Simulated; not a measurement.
# Pd wire along [110], 4 atoms a period: bands by functional and under strain

Wanted: the relaxed geometry and the bands of the Pd wire along [110], 4 atoms a period.

Method: DFT PBE, plane waves, PAW; relaxation of a wire's period, in the first sound run; inputs show where later runs differ.

## 1. The starting structure

The cell holds 4 atoms: 4 Pd. Its edges and angles: a = 10.740 Å, b = 9.586 Å, c = 2.786 Å, α = 90.0°, β = 90.0°, γ = 90.0°. Vacuum lies along a and b. The structure's axis is c.

## 2. The relaxed wire

Band widths follow the bond lengths, so the wire is relaxed first. The atoms and the third cell vector are free; the box across stays fixed as vacuum. Moments are seeded so that a magnetic state can form if it lies lower. A Fermi-Dirac smearing is set since the result may be a metal. The pressure printed is a third of the stress's trace over the whole box, vacuum included; only the stress along the axis is relaxed.

Contents of input.yaml:

```yaml
crystal:
  lattice:
    - [10.74, 0.0, 0.0]
    - [0.0, 9.586, 0.0]
    - [0.0, 0.0, 2.7860007179]
  atoms:
    - { symbol: Pd, position: [0.316573557, 0.500000037, 0.0], spin: 0.48 }
    - { symbol: Pd, position: [0.683426443, 0.500000037, 0.0], spin: 0.48 }
    - { symbol: Pd, position: [0.5, 0.354683914, 0.5], spin: 0.48 }
    - { symbol: Pd, position: [0.5, 0.645316161, 0.5], spin: 0.48 }
magnetization:
  spin_polarized: true
kpoints:
  mp_grid: { grid: [1, 1, 29] }
scf:
  occupations: { method: fermi_dirac, width: 0.05 }
hamiltonian:
  xc: pbe
relax:
  cell: { fix: [a, b, alpha, beta, gamma] }
  max_steps: 60
```

The run is started by

```sh
$ dft run input.yaml --threads 8 --pin off --max-ram 16384MiB --backend cpu --events-out ev --progress --plain --runs-dir out
```

Numbers of over 12 decimals in the logs are rounded to 6 here.

The program printed:

```text
Engine: dft, aarch64-unknown-linux-gnu
Pseudopotentials: kind: paw
Pseudopotential: Pd, paw, valence charge 18, recommended cutoff 420 eV (normal), Pd.paw
Functional definition: PBE
  parameter kappa = 0.804
  parameter beta = 0.066725
  exchange = pbe_x(kappa = kappa, mu = beta*pi^2/3)
  correlation = pbe_c(beta = beta)
Crystal: 4 atoms, lattice volume = 286.829 Å³
Basis set: ecut = 420 eV, 5643 PW (Γ), exchange–correlation on 144×144×40 points (8 copies of the dense FFT grid, shifted against one another)
Bands: 45, of which v1, the nominal top of the filled ones, is band 36 counted from 1 (35 counted from 0)
Symmetry: 8 space group operations
Space group: Pmmm (ITA 47), of the structure as read, at distance tolerance 6.6e-5 Å
Magnetic group: BNS 47.249 (UNI 347), of the structure as read, at distance tolerance 6.6e-5 Å
k-points: 15 of 29
Non-local potential: Pd, projectors of the file, l = 0: 2, l = 1: 2, l = 2: 2, l = 3: 1
PAW form: soft (Blöchl's): semilocal exchange-correlation on the pseudo side does not see the compensation charge
PAW one-centre angular grid: Pd, 590 points (default); XC on 64 Gauss nodes
Initial density: superposition of atomic densities (neutral atoms: chi_scale 0, normalization atom)
Starting moments: Σ|m| = 1.92 μB on 4 of 4 sites
Initial wavefunctions: pseudopotential atomic-orbital guess
Functional: x = pbe(κ = 0.804, μ = 0.219515), c = pbe(β = 0.066725)
SCF iter   1: F=—  HF=-27889.925264 eV  |F-HF|=—  |Δ(HF+E_count)|=         —  Δρ=3.71e-2 (↑3.71e-2 ↓3.37e-2)  dr2=1.73e1  dr2_m=4.12e-2  M=1.696 μB ∫|m|=1.726 μB  β_m=0.30  ethr=3.10e-3  ⟨swp⟩=8.0  Hψ=6035  notcnv=0  defer=10
preconditioner: auto → LDOS  [metal: Δε(μ)=0.019 eV  Ē_g=4.810 eV  σ=0.050 eV  W_gap=0.10  n_scr=36 (ndim 8)  ℏωp=13.9 eV  f_vac=0.671  D(μ)=13.85/eV (n_scr^D=132)]
spin=Collinear: LDOS preconditioning applied to the charge; magnetization (m = ρ↑ − ρ↓) channel mixes plain (no charge-response kernel on spin).
SCF iter   2: F=—  HF=-27887.362540 eV  |F-HF|=—  |Δ(HF+E_count)|=    2.56e0  Δρ=1.75e-2 (↑1.75e-2 ↓1.72e-2)  dr2=5.02e0  dr2_m=2.27e-2  M=1.752 μB ∫|m|=1.781 μB  β_m=0.30  ethr=3.10e-3  ⟨swp⟩=2.0  Hψ=2421  notcnv=0  defer=55
SCF iter   3: F=—  HF=-27886.681998 eV  |F-HF|=—  |Δ(HF+E_count)|=   6.81e-1  Δρ=7.53e-3 (↑6.40e-3 ↓7.53e-3)  dr2=8.95e-1  dr2_m=1.70e-2  M=1.651 μB ∫|m|=1.705 μB  β_m=0.30  ethr=3.10e-3  ⟨swp⟩=2.0  Hψ=2269  notcnv=0  defer=61
SCF iter   4: F=—  HF=-27886.616668 eV  |F-HF|=—  |Δ(HF+E_count)|=   6.53e-2  Δρ=3.57e-3 (↑3.45e-3 ↓3.57e-3)  dr2=1.60e-1  dr2_m=1.31e-2  M=1.584 μB ∫|m|=1.641 μB  β_m=0.30  ethr=1.24e-3  ⟨swp⟩=2.4  Hψ=1573  notcnv=0  defer=61
SCF iter   5: F=—  HF=-27886.630194 eV  |F-HF|=—  |Δ(HF+E_count)|=   1.35e-2  Δρ=2.88e-3 (↑2.88e-3 ↓2.21e-3)  dr2=3.85e-2  dr2_m=9.50e-3  M=1.545 μB ∫|m|=1.604 μB  β_m=0.30  ethr=2.23e-4  ⟨swp⟩=3.1  Hψ=1689  notcnv=0  defer=64
SCF iter   6: F=—  HF=-27886.632792 eV  |F-HF|=—  |Δ(HF+E_count)|=   2.60e-3  Δρ=2.00e-3 (↑2.00e-3 ↓1.44e-3)  dr2=1.07e-2  dr2_m=5.86e-3  M=1.535 μB ∫|m|=1.597 μB  β_m=0.30  ethr=5.35e-5  ⟨swp⟩=2.4  Hψ=1644  notcnv=0  defer=72
SCF iter   7: F=—  HF=-27886.633753 eV  |F-HF|=—  |Δ(HF+E_count)|=   9.61e-4  Δρ=1.28e-3 (↑1.28e-3 ↓1.15e-3)  dr2=2.67e-3  dr2_m=3.56e-3  M=1.530 μB ∫|m|=1.593 μB  β_m=0.30  ethr=1.48e-5  ⟨swp⟩=2.0  Hψ=1616  notcnv=0  defer=73
SCF iter   8: F=—  HF=-27886.634732 eV  |F-HF|=—  |Δ(HF+E_count)|=   9.79e-4  Δρ=1.01e-3 (↑9.27e-4 ↓1.01e-3)  dr2=8.47e-4  dr2_m=2.35e-3  M=1.521 μB ∫|m|=1.585 μB  β_m=0.30  ethr=3.71e-6  ⟨swp⟩=2.1  Hψ=1771  notcnv=0  defer=74
SCF iter   9: F=—  HF=-27886.635315 eV  |F-HF|=—  |Δ(HF+E_count)|=   5.83e-4  Δρ=7.52e-4 (↑7.49e-4 ↓7.52e-4)  dr2=7.33e-5  dr2_m=1.46e-3  M=1.517 μB ∫|m|=1.581 μB  β_m=0.30  ethr=1.18e-6  ⟨swp⟩=2.0  Hψ=1848  notcnv=0  defer=75
SCF iter  10: F=—  HF=-27886.635652 eV  |F-HF|=—  |Δ(HF+E_count)|=   3.36e-4  Δρ=6.03e-4 (↑5.84e-4 ↓6.03e-4)  dr2=9.56e-6  dr2_m=9.21e-4  M=1.514 μB ∫|m|=1.579 μB  β_m=0.30  ethr=1.02e-7  ⟨swp⟩=2.9  Hψ=2292  notcnv=0  defer=75
SCF iter  11: F=—  HF=-27886.635837 eV  |F-HF|=—  |Δ(HF+E_count)|=   1.85e-4  Δρ=5.09e-4 (↑4.44e-4 ↓5.09e-4)  dr2=1.66e-5  dr2_m=5.93e-4  M=1.510 μB ∫|m|=1.576 μB  β_m=0.30  ethr=1.33e-8  ⟨swp⟩=2.1  Hψ=2364  notcnv=0  defer=75
SCF iter  12: F=—  HF=-27886.635949 eV  |F-HF|=—  |Δ(HF+E_count)|=   1.12e-4  Δρ=3.84e-4 (↑3.60e-4 ↓3.84e-4)  dr2=2.26e-6  dr2_m=3.62e-4  M=1.508 μB ∫|m|=1.574 μB  β_m=0.30  ethr=1.33e-8  ⟨swp⟩=2.0  Hψ=2280  notcnv=0  defer=75
SCF iter  13: F=—  HF=-27886.636020 eV  |F-HF|=—  |Δ(HF+E_count)|=   7.08e-5  Δρ=3.40e-4 (↑2.77e-4 ↓3.40e-4)  dr2=2.23e-5  dr2_m=2.47e-4  M=1.506 μB ∫|m|=1.572 μB  β_m=0.30  ethr=3.14e-9  ⟨swp⟩=2.1  Hψ=2339  notcnv=0  defer=76
SCF iter  14: F=—  HF=-27886.636064 eV  |F-HF|=—  |Δ(HF+E_count)|=   4.43e-5  Δρ=2.48e-4 (↑2.48e-4 ↓2.19e-4)  dr2=5.02e-6  dr2_m=1.42e-4  M=1.504 μB ∫|m|=1.570 μB  β_m=0.30  ethr=3.14e-9  ⟨swp⟩=2.5  Hψ=2418  notcnv=0  defer=76
SCF iter  15: F=—  HF=-27886.636094 eV  |F-HF|=—  |Δ(HF+E_count)|=   3.00e-5  Δρ=2.30e-4 (↑1.83e-4 ↓2.30e-4)  dr2=1.37e-5  dr2_m=1.10e-4  M=1.502 μB ∫|m|=1.568 μB  β_m=0.30  ethr=3.14e-9  ⟨swp⟩=2.0  Hψ=2222  notcnv=0  defer=76
SCF iter  16: F=—  HF=-27886.636115 eV  |F-HF|=—  |Δ(HF+E_count)|=   2.04e-5  Δρ=1.87e-4 (↑1.50e-4 ↓1.87e-4)  dr2=8.92e-6  dr2_m=7.41e-5  M=1.501 μB ∫|m|=1.567 μB  β_m=0.30  ethr=3.14e-9  ⟨swp⟩=2.0  Hψ=2042  notcnv=0  defer=76
Mixer restart at iter 16: flushing history
spin-set hold released at iteration 16 (site moments' squared step at or under half its running peak, from the soft ceiling on): the magnetisation degrees of freedom join the quasi-Newton model from the next iteration; the mixer history was flushed
SCF iter  17: F=—  HF=-27886.635917 eV  |F-HF|=—  |Δ(HF+E_count)|=   1.98e-4  Δρ=1.62e-4 (↑1.21e-4 ↓1.62e-4)  dr2=1.27e-5  dr2_m=5.18e-5  M=1.500 μB ∫|m|=1.565 μB  β_m=0.47  ethr=3.14e-9  ⟨swp⟩=2.0  Hψ=1962  notcnv=0  defer=76
SCF iter  18: F=—  HF=-27886.635946 eV  |F-HF|=—  |Δ(HF+E_count)|=   2.91e-5  Δρ=7.52e-5 (↑4.52e-5 ↓7.52e-5)  dr2=1.93e-5  dr2_m=8.19e-6  M=1.495 μB ∫|m|=1.561 μB  β_m=0.82  ethr=3.14e-9  ⟨swp⟩=2.5  Hψ=2528  notcnv=0  defer=76
SCF iter  19: F=—  HF=-27886.635952 eV  |F-HF|=—  |Δ(HF+E_count)|=   5.78e-6  Δρ=3.04e-5 (↑1.62e-5 ↓3.04e-5)  dr2=5.89e-6  dr2_m=4.64e-7  M=1.491 μB ∫|m|=1.555 μB  β_m=0.73  ethr=3.14e-9  ⟨swp⟩=2.0  Hψ=2374  notcnv=0  defer=76
[...]
SCF 3 converged in 12 iterations: F = -27886.882648 eV  dr2 = 1.69e-9
relax step   3: F+E_penalty+E_count = -27886.88264837 eV  Δ(F+E_penalty+E_count) = -1.219e-1 eV  max|allowed force component| = 9.013e-2 eV/Å  Δτ_max = 0.0760 Å  P = -0.171 GPa  Ω = 272.161 Å³  energy of the carried Pulay correction = +1.337e-3 eV  fix = [a, b, alpha, beta, gamma]  reactions: a +0.205, b +0.091 GPa  (12 SCF iters, dr2 threshold 4.00e-7 eV, accepted)
[...]
relax step   4: F+E_penalty+E_count = -27886.89593026 eV  Δ(F+E_penalty+E_count) = -1.328e-2 eV  max|allowed force component| = 2.772e-2 eV/Å  Δτ_max = 0.0217 Å  P = +0.005 GPa  Ω = 268.277 Å³  energy of the carried Pulay correction = +1.703e-3 eV  fix = [a, b, alpha, beta, gamma]  reactions: a +0.069, b -0.062 GPa  (11 SCF iters, dr2 threshold 4.00e-7 eV, accepted)
[...]
relax step   5: F+E_penalty+E_count = -27886.89687910 eV  Δ(F+E_penalty+E_count) = -9.488e-4 eV  max|allowed force component| = 1.311e-2 eV/Å  Δτ_max = 0.0145 Å  P = -0.011 GPa  Ω = 268.146 Å³  energy of the carried Pulay correction = +1.716e-3 eV  fix = [a, b, alpha, beta, gamma]  reactions: a +0.014, b -0.036 GPa  (12 SCF iters, dr2 threshold 4.80e-8 eV, accepted)
[...]
relax step   6: F+E_penalty+E_count = -27886.89697923 eV  Δ(F+E_penalty+E_count) = -1.001e-4 eV  max|allowed force component| = 1.542e-3 eV/Å  Δτ_max = 0.0049 Å  P = -0.004 GPa  Ω = 268.061 Å³  energy of the carried Pulay correction = +1.724e-3 eV  fix = [a, b, alpha, beta, gamma]  reactions: a +0.005, b -0.017 GPa  (10 SCF iters, dr2 threshold 1.07e-8 eV, accepted)
Basis set: ecut = 420 eV, 5271 PW (Γ), exchange–correlation on 144×144×36 points (8 copies of the dense FFT grid, shifted against one another)
Initial wavefunctions: pseudopotential atomic-orbital guess (no wavefunctions were taken with the density)
iter 1 solved again at ethr=1.02e-6 eV; its pass at ethr=3.10e-3 eV (dr2=7.32e-4 eV) is discarded
SCF iter   1: F=—  HF=-27886.893541 eV  |F-HF|=—  |Δ(HF+E_count)|=         —  Δρ=7.92e-5 (↑7.92e-5 ↓7.92e-5)  dr2=1.15e-5  dr2_m=6.80e-11  M=0.000 μB ∫|m|=0.000 μB  β_m=0.30  ethr=1.02e-6  ⟨swp⟩=3.1  Hψ=9910  notcnv=0
preconditioner: auto → LDOS  [metal: Δε(μ)=0.025 eV  Ē_g=6.017 eV  σ=0.050 eV  W_gap=0.12  n_scr=40 (ndim 8)  ℏωp=14.3 eV  f_vac=0.660  D(μ)=7.25/eV (n_scr^D=40)]
spin=Collinear: LDOS preconditioning applied to the charge; magnetization (m = ρ↑ − ρ↓) channel mixes plain (no charge-response kernel on spin).
SCF iter   2: F=—  HF=-27886.893539 eV  |F-HF|=—  |Δ(HF+E_count)|=   2.48e-6  Δρ=5.14e-5 (↑5.14e-5 ↓5.13e-5)  dr2=4.48e-6  dr2_m=5.85e-11  M=0.000 μB ∫|m|=0.000 μB  β_m=0.53  ethr=1.59e-8  ⟨swp⟩=2.3  Hψ=2104  notcnv=0
SCF iter   3: F=—  HF=-27886.893743 eV  |F-HF|=—  |Δ(HF+E_count)|=   2.04e-4  Δρ=9.07e-6 (↑9.06e-6 ↓9.07e-6)  dr2=1.76e-7  dr2_m=3.63e-11  M=0.000 μB ∫|m|=0.000 μB  β_m=0.56  ethr=6.22e-9  ⟨swp⟩=2.6  Hψ=2410  notcnv=0
SCF iter   4: F=—  HF=-27886.893743 eV  |F-HF|=—  |Δ(HF+E_count)|=   3.40e-7  Δρ=2.61e-6 (↑2.61e-6 ↓2.59e-6)  dr2=3.38e-8  dr2_m=2.60e-11  M=0.000 μB ∫|m|=0.000 μB  β_m=0.55  ethr=2.45e-10  ⟨swp⟩=2.0  Hψ=2322  notcnv=0
SCF iter   5: F=—  HF=-27886.893743 eV  |F-HF|=—  |Δ(HF+E_count)|=   2.27e-8  Δρ=1.09e-6 (↑1.07e-6 ↓1.09e-6)  dr2=7.12e-9  dr2_m=2.02e-11  M=0.000 μB ∫|m|=0.000 μB  β_m=0.57  ethr=4.69e-11  ⟨swp⟩=2.1  Hψ=1968  notcnv=0
SCF iter   6: F=—  HF=-27886.893743 eV  |F-HF|=—  |Δ(HF+E_count)|=   4.85e-9  Δρ=4.60e-7 (↑4.27e-7 ↓4.60e-7)  dr2=8.40e-10  dr2_m=1.48e-11  M=0.000 μB ∫|m|=0.000 μB  β_m=0.67  ethr=9.88e-12  ⟨swp⟩=2.0  Hψ=1932  notcnv=0
SCF iter   7: F=—  HF=-27886.893743 eV  |F-HF|=—  |Δ(HF+E_count)|=   1.36e-8  Δρ=1.06e-7 (↑1.06e-7 ↓1.03e-7)  dr2=5.96e-11  dr2_m=9.00e-12  M=0.000 μB ∫|m|=0.000 μB  β_m=0.65  ethr=1.17e-12  ⟨swp⟩=2.0  Hψ=2092  notcnv=0
SCF iter   8: F=-27886.893743 eV  HF=-27886.893743 eV  |F-HF|=1.09e-11  |Δ(HF+E_count)|=  2.18e-11  Δρ=5.80e-8 (↑5.80e-8 ↓5.00e-8)  dr2=4.26e-12  dr2_m=6.37e-12  M=0.000 μB ∫|m|=0.000 μB  ethr=1.00e-12  ⟨swp⟩=4.4  Hψ=4270  notcnv=0
the starting moments were not kept: the SCF closed with an absolute magnetisation of 1.9e-5 μB, where they sum to 1.92 μB in size (4 sites). That is at most 0.1 of that sum.
SCF 7 converged in 8 iterations: F = -27886.893743 eV  dr2 = 4.26e-12
relax step   7: F+E_penalty+E_count = -27886.89374343 eV  Δ(F+E_penalty+E_count) = +3.236e-3 eV  max|allowed force component| = 1.261e-3 eV/Å  Δτ_max = 0.0000 Å  P = +0.006 GPa  Ω = 268.061 Å³  fix = [a, b, alpha, beta, gamma]  reactions: a +0.010, b -0.012 GPa  stress off target by 1.90e-2 GPa on what of the cell is left free  SCF on the basis re-selected at this cell (its energy is not comparable with the rows above)  (8 SCF iters)
basis re-selected at this cell: Δ(F+E_penalty+E_count) = +3.236e-3 eV, ΔP = +0.010 GPa vs the last step (what re-selecting the basis moved, of the pressure what is left beyond the Pulay correction that the steps carried, after the strain that the cell walked since its last selection, with what the two solves' SCF thresholds leave and, on support functions, any second-order correction that the steps lacked; it is no measure of the basis error at this ecutwfc). The dense FFT grid was sized anew with the basis: this SCF ran on 72×72×18 points, the steps before it on 72×72×20, so part of this shift can come from that change (see relax.cell in the input reference). [rest of the remark cut]
SCF converged after 8 iterations
Magnetization: 0.0000 μB (36.0000 up, 36.0000 down)
Absolute magnetization: 0.0000 μB (∫|ρ↑−ρ↓|, with the PAW one-centre terms)
Spin contamination: 0.0000 ħ² per cell (⟨S²⟩ above its minimum at these occupations)
Per-site moments (μB) at R_I (Å): [(4.990064750553667e-6, 1.074030), (4.990064750388506e-6, 1.074030), (4.21529116567915e-6, 1.074030), (4.215291165849467e-6, 1.074030)]
Free energy (F): -27886.893743 eV
Harris-Foulkes:  -27886.893743 eV  (|F-HF|=1.09e-11)
Internal energy: -27886.831151 eV  (E = F + TS)
E sigma→0 (E₀):  -27886.862447 eV
Entropy (-TS):   -0.062592 eV (-15.648 meV/atom)
Fermi energy:    0.625738 eV
--- Per-component energies (eV) ---
  E_band       = -1879.495730
  E_kinetic    = 2057.753894
  E_local      = -32869.588450  (includes V_loc(G=0)·N_el)
  E_nonlocal   = 874.221184
  E_hartree    = 15110.689619
  E_xc         = -669.079043
  E_vxc        = -838.312296  (∫ρ·V_xc dr)
  E_paw        = -15005.481610  (= ΣΔE_a)
  E_vpaw       = -1324.950342  (= ΣTr[D̂ρ^β])
  E_aug_tail   = 0.000835  (compensation charges beyond the density's cutoff)
  E_ewald      = 2614.652418
  E_smearing   = -0.062592  (= −TS)
  E_closure    = -0.000000  (closes the sum)
  Σ components = -27886.893743   (vs F -27886.893743, Δ=0.00e0)
--- Forces (eV/Å), atoms counted from 1 ---
  atom   1  Pd    -0.00074260     0.00000000     0.00000000
  atom   2  Pd     0.00074260    -0.00000000    -0.00000000
  atom   3  Pd    -0.00000000     0.00126092     0.00000000
  atom   4  Pd     0.00000000    -0.00126092    -0.00000000
  max |Σ_I F_I| component: 1.08e-19 eV/Å
--- Stress (GPa, compression-positive) ---
        0.010495       0.000000      -0.000000
        0.000000      -0.012476      -0.000000
       -0.000000      -0.000000       0.018964
  P = ⅓ Tr σ = 0.0057 GPa (0.057 kbar)
--- Relaxed structure (6 steps of the walk, 6 accepted, 1 SCFs on fresh bases) ---
  F+E_penalty+E_count = -27886.89374343 eV   max|allowed force component| = 1.261e-3 eV/Å   (the final SCF, on the basis selected at the relaxed cell)
  cell:  # Å, volume = 268.0614 Å³
    - [10.74, 0, 0]
    - [0, 9.586, 0]
    - [0, 0, 2.603710]
  atoms:
    - { symbol: Pd, position: [0.316967, 0.5, 0] }
    - { symbol: Pd, position: [0.683033, 0.5, 0] }
    - { symbol: Pd, position: [0.500000, 0.356501, 0.5] }
    - { symbol: Pd, position: [0.500000, 0.643499, 0.5] }
```

The job ended after 28 s (8 threads of Arm Neoverse V2, shared host; peak memory 0.96 GiB).

The steps of the relaxation:

| step | energy less that of the first step (eV) | largest force component (eV/Å) | pressure (GPa) | volume (Å³) |
| --- | --- | --- | --- | --- |
| 1 | 0.0000 | 0.6275 | -1.88 | 286.83 |
| 2 | -0.1248 | 1.0170 | 1.32 | 272.85 |
| 3 | -0.2467 | 0.0901 | -0.17 | 272.16 |
| 4 | -0.2600 | 0.0277 | 0.00 | 268.28 |
| 5 | -0.2609 | 0.0131 | -0.01 | 268.15 |
| 6 | -0.2610 | 0.0015 | 0.00 | 268.06 |
| 7* | -0.2578 | 0.0013 | 0.01 | 268.06 |

Relaxation steps marked * repeat the geometry before them on a plane-wave basis chosen anew for their cell, so energy and pressure can jump there.

Forces are held to the 8 operations that the run works with; a distortion that breaks them can't arise in this run.

| cell as run | before | after | change |
| --- | --- | --- | --- |
| c (Å) | 2.786 | 2.604 | -6.5 % |

The atoms that moved most (Å, along periodic axes as changes of fractional coordinates times the final cell, across vacuum about the mean position):

| atom | dx | dy | dz | length |
| --- | --- | --- | --- | --- |
| Pd4 | 0.000 | -0.017 | 0.000 | 0.017 |
| Pd3 | 0.000 | 0.017 | 0.000 | 0.017 |

The relaxed structure:

```xyz
4
Lattice="10.7400 0.0000 0.0000 0.0000 9.5860 0.0000 0.0000 0.0000 2.6037" Properties=species:S:1:pos:R:3
Pd    3.4042    4.7930    0.0000
Pd    7.3358    4.7930    0.0000
Pd    5.3700    3.4174    1.3019
Pd    5.3700    6.1686    1.3019
```

Numbers from this step:

```yaml
energy_at_zero_smearing: -27886.8624 eV
cell_length_along_the_wire: 2.604 Å
```

The cell's length comes to 2.604 Å with no moment.

(Continued in part 2 of 3.)

[Logs are printed without paths, hosts, clocks, repeated set-up lines and the standing remarks that a program may print on its own settings, such as how far it seeks lower states.]

[Hosts, paths, dates, database ids (printed as entryN), source tags and the programs' standing remarks are cut or masked in the printed files.]
